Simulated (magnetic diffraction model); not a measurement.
**Mg2FeBi3Pt7 below its ordering temperature**

Space group I-4m2 (no. 119), a = 4.0800 Å, c = 28.0520 Å.

| site | atom | x | y | z |
| --- | --- | --- | --- | --- |
| 2d | Bi | 1/2 | 0 | 1/4 |
| 4e | Bi | 0 | 0 | 0.1188 |
| 2a | Pt | 0 | 0 | 0 |
| 4e | Pt | 0 | 0 | 0.2063 |
| 4f | Pt | 1/2 | 0 | 0.0709 |
| 4f | Pt | 0 | 1/2 | 0.0712 |
| 2b | Fe | 1/2 | 1/2 | 0 |
| 4e | Mg | 0 | 0 | 0.3349 |

The compound is invented for this exercise: a known structure type with other elements, its cell scaled to their sizes and not relaxed.

Only Fe is taken to order (form factors of Fe2+); orders and moment sizes are assumed, and not adapted to the symmetry. Radiation: neutrons of λ = 2.0775 Å, 3° to 50°; isotropic B of 0.54 Å² (Bi), 0.52 Å² (Pt), 0.72 Å² (Fe) and 0.88 Å² (Mg). Simulated constant-wavelength pattern: nuclear and magnetic terms add, the magnetic one as |2.695 fm × Σ f S⊥ exp(2πi Q·r) exp(−B s²)|², summed over all Q at one angle with the factor 1/(sin²θ cos θ). For a modulated order the moment at position r is S exp(−2πi k·r) + c.c., with S = m/2 for a sine wave of amplitude m and S = m(u + iv)/2 for moments turning in a plane, u and v being orthogonal unit vectors in it; the phase factor of the sum at Q = H + k is then exp(2πi H·r). Free-ion form factors, Sears's scattering lengths of 1992, no absorption; a label names one of the reflections at its angle. The strongest nuclear line in the range is 100, and lines under 0.2 are left out.

Above the ordering temperature:

```tsv
2θ (°)	index	I
8.49	(0 0 2)	100.0
17.04	(0 0 4)	3.7
25.67	(0 0 6)	13.3
29.82	(1 0 1)	37.2
32.26	(1 0 3)	37.1
34.46	(0 0 8)	1.5
36.70	(1 0 5)	8.2
42.21	(1 1 0)	15.3
42.61	(1 0 7)	25.5
43.13	(1 1 2)	22.9
43.47	(0 0 10)	7.3
45.83	(1 1 4)	1.7
49.59	(1 0 9)	97.8
```

Below it (cell unchanged):

```tsv
2θ (°)	I
7.64	13.0
8.49	100.0
9.35	8.6
16.18	2.7
17.04	3.7
17.89	2.2
24.80	1.0
25.67	13.3
26.55	0.9
29.70	1.4
29.82	37.2
29.96	1.4
31.91	1.3
32.26	37.1
32.62	1.2
33.58	0.5
34.46	1.5
35.35	0.4
36.18	1.1
36.70	8.2
37.23	1.0
41.97	0.8
42.21	15.3
42.22	0.5
42.55	0.2
42.61	25.5
42.96	0.5
43.13	22.9
43.26	0.7
43.33	0.5
43.47	7.3
44.38	0.2
45.48	0.5
45.83	1.7
46.18	0.5
48.85	0.5
```
(The table stops after 36 lines; 2 more lie at higher angle.)

**Question.** Find the propagation vector, then choose among these models:
A. a sine wave with moments along [010] (amplitudes given), 2.47 μB on Fe
B. moments turning in the plane of [010] and [001], 2.47 μB on Fe
C. moments turning in the plane of [001] and [100], 2.47 μB on Fe
D. moments turning in the plane of [100] and [010], 2.47 μB on Fe

The new lines index as (0 0 9/5) at 7.64°, (0 0 11/5) at 9.35°, (0 0 19/5) at 16.18° and (0 0 21/5) at 17.89°, that is as H ± k with k = (0 0 1/5). Satellites come in pairs about each point of the reciprocal lattice. Below the range, at 0.85°, lies the magnetic line (0 0 1/5) with 1072.

Magnetic intensity, observed (below minus above) and for each model:

| 2θ (°) | index | observed | A | B | C | D |
| --- | --- | --- | --- | --- | --- | --- |
| 7.64 | (0 0 9/5) | 13.0 | 6.5 | 6.5 | 6.5 | 13.0 |
| 9.35 | (0 0 11/5) | 8.6 | 4.3 | 4.3 | 4.3 | 8.6 |
| 16.18 | (0 0 19/5) | 2.7 | 1.4 | 1.4 | 1.4 | 2.7 |
| 17.89 | (0 0 21/5) | 2.2 | 1.1 | 1.1 | 1.1 | 2.2 |
| 29.70 | (1 0 4/5) | 1.4 | 0.7 | 2.0 | 2.0 | 1.4 |
| 29.96 | (1 0 6/5) | 1.4 | 0.7 | 1.9 | 1.9 | 1.4 |
| 31.91 | (1 0 14/5) | 1.3 | 0.6 | 1.6 | 1.6 | 1.3 |
| 32.62 | (1 0 16/5) | 1.2 | 0.6 | 1.5 | 1.5 | 1.2 |

Model D matches.

The structure used: k = (0 0 1/5), moments turning in the plane of [100] and [010], 2.47 μB on Fe.

[Logs are printed without paths, hosts, clocks, repeated set-up lines and the standing remarks that a program may print on its own settings, such as how far it seeks lower states.]
